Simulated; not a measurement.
# SiC (model cell, started as NiAs type): from the cell to its phonons, part 3 of 3

Wanted: phonon frequencies of SiC (model cell, started as NiAs type) and what follows from them.

DFT PBEsol, scalar-relativistic, plane waves, PAW.

So far. Step 4 (Tight relaxation): The forces vanish by symmetry and the pressure is -0.008 GPa, within the tolerances set. The cell now holds 8.34 Å³/atom. Step 5 (Linear response at the zone centre): Before it was imposed, the acoustic sum rule was missed by 1.2e-5 eV/Å². Small misses are needed for a sound result but don't prove that mesh and cutoff are converged. The lowest optical mode is real, 182 cm⁻¹. The relaxed cell has a = 2.852, c = 4.732 Å (conventional setting).

The structure was built from a prototype and need not be the compound's stable phase.

### Step 6. Phonons on a q mesh (continued)

Harmonic thermodynamic functions per atom, from the density of states. Interpolated from a 3×3×2 q mesh, rough between the solved points. Thermodynamic functions, by row:

```
T (K)  F_vib (meV/atom)  S (J/mol-atom/K)  C_V (J/mol-atom/K)
    0             91.58                 0                   0
   50             91.57             0.128               0.478
  100             91.28             1.201               3.249
  200             87.85             5.748               10.63
  300             79.09             11.15               15.94
  400             64.86              16.2               19.04
  500             45.71             20.66               20.85
  600             22.22             24.57               21.97
  700             -5.06             28.02                22.7
  800            -35.72             31.08               23.19
  900            -69.38             33.83               23.54
 1000            -105.8             36.33                23.8
```

Harmonic mean-square displacement, third of the trace. Interpolated from a 3×3×2 q mesh, rough between the solved points. Mean square displacements, by row:

```csv
T (K),Si1 U_eq (Å²),Si2 U_eq (Å²),C3 U_eq (Å²),C4 U_eq (Å²)
0,0.0019,0.0019,0.00253,0.00253
100,0.00206,0.00206,0.00261,0.00261
300,0.00353,0.00353,0.00334,0.00334
600,0.00638,0.00638,0.00524,0.00524
```

Symmetry leaves 6 wavevectors to solve. The lowest mode among them, the acoustic zeros apart, lies at q = (0, 0, -0.5) and is real, 131 cm⁻¹.

### Step 7. Another isotope, element C, natural mass 12.011 amu

An isotope changes the mass and not the force constants, so no new electronic calculation is needed; the shifts show which modes move this element.

The same force constants with the mass of C changed from 12.011 to 13.003 u (phonopy, no LO-TO term). Both lists are sorted by frequency; levels can cross, so a row need not hold one and the same mode. Modes under 3 cm⁻¹ are left out. Isotope shifts, by row, the first 40 of 45 rows:

| q | rank | natural mass (cm⁻¹) | changed mass (cm⁻¹) |
| --- | --- | --- | --- |
| 0 0 0 | 4 | 182.4 | 182.4 |
| 0 0 0 | 5 | 182.4 | 182.4 |
| 0 0 0 | 6 | 362.9 | 353.1 |
| 0 0 0 | 7 | 538.8 | 524.2 |
| 0 0 0 | 8 | 538.8 | 524.2 |
| 0 0 0 | 9 | 561.4 | 539.5 |
| 0 0 0 | 10 | 561.4 | 539.5 |
| 0 0 0 | 11 | 769.1 | 739.2 |
| 0 0 0 | 12 | 778.4 | 778.4 |
| 0 0 -0.5 | 1 | 131.4 | 130.7 |
| 0 0 -0.5 | 2 | 131.4 | 130.7 |
| 0 0 -0.5 | 3 | 131.4 | 130.7 |
| 0 0 -0.5 | 4 | 131.4 | 130.7 |
| 0 0 -0.5 | 5 | 475.4 | 469.6 |
| 0 0 -0.5 | 6 | 475.4 | 469.6 |
| 0 0 -0.5 | 7 | 576.5 | 557.2 |
| 0 0 -0.5 | 8 | 576.5 | 557.2 |
| 0 0 -0.5 | 9 | 576.5 | 557.2 |
| 0 0 -0.5 | 10 | 576.5 | 557.2 |
| 0 0 -0.5 | 11 | 747 | 726.7 |
| 0 0 -0.5 | 12 | 747 | 726.7 |
| 0 0.3333 0 | 1 | 147.3 | 147 |
| 0 0.3333 0 | 2 | 242.7 | 241.3 |
| 0 0.3333 0 | 3 | 245.3 | 245.3 |
| 0 0.3333 0 | 4 | 335.7 | 335.3 |
| 0 0.3333 0 | 5 | 414.8 | 399.7 |
| 0 0.3333 0 | 6 | 443.9 | 440 |
| 0 0.3333 0 | 7 | 496.6 | 479.1 |
| 0 0.3333 0 | 8 | 614.5 | 610.8 |
| 0 0.3333 0 | 9 | 655 | 630.6 |
| 0 0.3333 0 | 10 | 689.6 | 662.9 |
| 0 0.3333 0 | 11 | 754.5 | 729.3 |
| 0 0.3333 0 | 12 | 795.6 | 771.6 |
| 0 0.3333 -0.5 | 1 | 250.8 | 250.3 |
| 0 0.3333 -0.5 | 2 | 250.8 | 250.3 |
| 0 0.3333 -0.5 | 3 | 398.3 | 397.2 |
| 0 0.3333 -0.5 | 4 | 398.3 | 397.2 |
| 0 0.3333 -0.5 | 5 | 445.4 | 437.2 |
| 0 0.3333 -0.5 | 6 | 445.4 | 437.2 |
| 0 0.3333 -0.5 | 7 | 558 | 546.8 |

A mode of this element alone would shift by -3.89 %. The highest zone-centre frequency without the field goes from 778.4 to 778.4 cm⁻¹ (+0.0 %). The product of the frequency ratios over all optical modes at Γ is 0.818; the product rule, (m/m′)^(3k/2) (M′/M)^(3/2) with k = 2 such atoms and M the mass of the cell, gives 0.818.

### Step 8. Isotope substitution, element Si, natural mass 28.085 amu

The same for Si, from 28.09 to 29.97 u.

The same force constants with the mass of Si changed from 28.085 to 29.974 u (phonopy, no LO-TO term). Both lists are sorted by frequency; levels can cross, so a row need not hold one and the same mode. Modes under 3 cm⁻¹ are left out. Isotope shifts, by row, the first 40 of 45 rows:

```csv
q,rank,natural mass (cm⁻¹),changed mass (cm⁻¹)
0 0 0,4,182.4,176.6
0 0 0,5,182.4,176.6
0 0 0,6,362.9,359.5
0 0 0,7,538.8,533.7
0 0 0,8,538.8,533.7
0 0 0,9,561.4,561.4
0 0 0,10,561.4,561.4
0 0 0,11,769.1,753.5
0 0 0,12,778.4,769.1
0 0 -0.5,1,131.4,127.8
0 0 -0.5,2,131.4,127.8
0 0 -0.5,3,131.4,127.8
0 0 -0.5,4,131.4,127.8
0 0 -0.5,5,475.4,464.3
0 0 -0.5,6,475.4,464.3
0 0 -0.5,7,576.5,574
0 0 -0.5,8,576.5,574
0 0 -0.5,9,576.5,574
0 0 -0.5,10,576.5,574
0 0 -0.5,11,747,740.4
0 0 -0.5,12,747,740.4
0 0.3333 0,1,147.3,142.7
0 0.3333 0,2,242.7,235.9
0 0.3333 0,3,245.3,237.5
0 0.3333 0,4,335.7,325.1
0 0.3333 0,5,414.8,414
0 0.3333 0,6,443.9,432.5
0 0.3333 0,7,496.6,495.2
0 0.3333 0,8,614.5,597.1
0 0.3333 0,9,655,654.1
0 0.3333 0,10,689.6,689.5
0 0.3333 0,11,754.5,751.4
0 0.3333 0,12,795.6,790.6
0 0.3333 -0.5,1,250.8,243.2
0 0.3333 -0.5,2,250.8,243.2
0 0.3333 -0.5,3,398.3,386.2
0 0.3333 -0.5,4,398.3,386.2
0 0.3333 -0.5,5,445.4,436.9
0 0.3333 -0.5,6,445.4,436.9
0 0.3333 -0.5,7,558,550.4
```

A mode of this element alone would shift by -3.20 %. The highest zone-centre frequency without the field goes from 778.4 to 769.1 cm⁻¹ (-1.2 %). The product of the frequency ratios over all optical modes at Γ is 0.881; the product rule, (m/m′)^(3k/2) (M′/M)^(3/2) with k = 2 such atoms and M the mass of the cell, gives 0.881.

### Step 9. Summary of results

```json
{
  "space group after relaxation (within 0.01 Å)": "P6_3/mmc",
  "volume per atom": "8.34 Å³",
  "electronic character": "no gap on this mesh",
  "highest optical mode at the zone centre (no LO-TO term)": "778 cm⁻¹",
  "lowest optical zone-centre mode": "182 cm⁻¹",
  "lowest mode on the q mesh (acoustic modes at Γ apart)": "131 cm⁻¹",
  "highest frequency on the path or at a solved wavevector": "823 cm⁻¹",
  "zero-point energy per atom": "91.6 meV",
  "heat capacity at 300 K": "15.9 J/(mol atoms K)",
  "vibrational entropy at 300 K": "11.2 J/(mol atoms K)",
  "Debye temperature (second moment)": "979 K",
  "imaginary modes on the 3×3×2 q mesh": "none"
}
```

In words: The structure is a minimum as far as tested: no mode is imaginary at the 6 irreducible wavevectors of the 3×3×2 mesh, and the softest away from the acoustic zeros lies at 131 cm⁻¹. The optical modes at Γ span 182 to 778 cm⁻¹. The highest mode in this list at Γ, 778.4 cm⁻¹, is mostly motion of Si (100 % of the kinetic energy). The q mesh stands for a supercell only 8.6 Å across, so branches between the solved wavevectors are rough. With no gap, or one that is small against the smearing, the frequencies hang on the k mesh and the smearing, most of all near Kohn anomalies. A phonon run warned that its eigensolver left some bands unconverged in a pass. The starting cell was built on a prototype and not taken from a measurement, so the phase need not exist. These are harmonic frequencies at zero temperature: anharmonic shifts, linewidths and thermal expansion are left out.

Wall times in the study that this comes from, which may hold more runs than are used here (PBEsol, SiC, 4 atoms, cutoff 420 eV), all on 4 threads of Intel Xeon Platinum 8488C (Sapphire Rapids), shared host:

| run | k-mesh | q-mesh | runs | wall time |
| --- | --- | --- | --- | --- |
| SCF | 9×9×4 | – | 1 | 1.8 s |
| cell relaxation | 9×9×6 | – | 1 | 3.1 s |
| cell relaxation | 15×15×8 | – | 2 | 4 to 4.5 s each |
| DFPT phonons | 15×15×8 | – | 1 | 16 s |
| DFPT phonons | 15×15×8 | 3×3×2 | 1 | 94 s |

[Logs are printed without paths, hosts, clocks, repeated set-up lines and the standing remarks that a program may print on its own settings, such as how far it seeks lower states.]

[Hosts, paths, dates, database ids (printed as entryN), source tags and the programs' standing remarks are cut or masked in the printed files.]
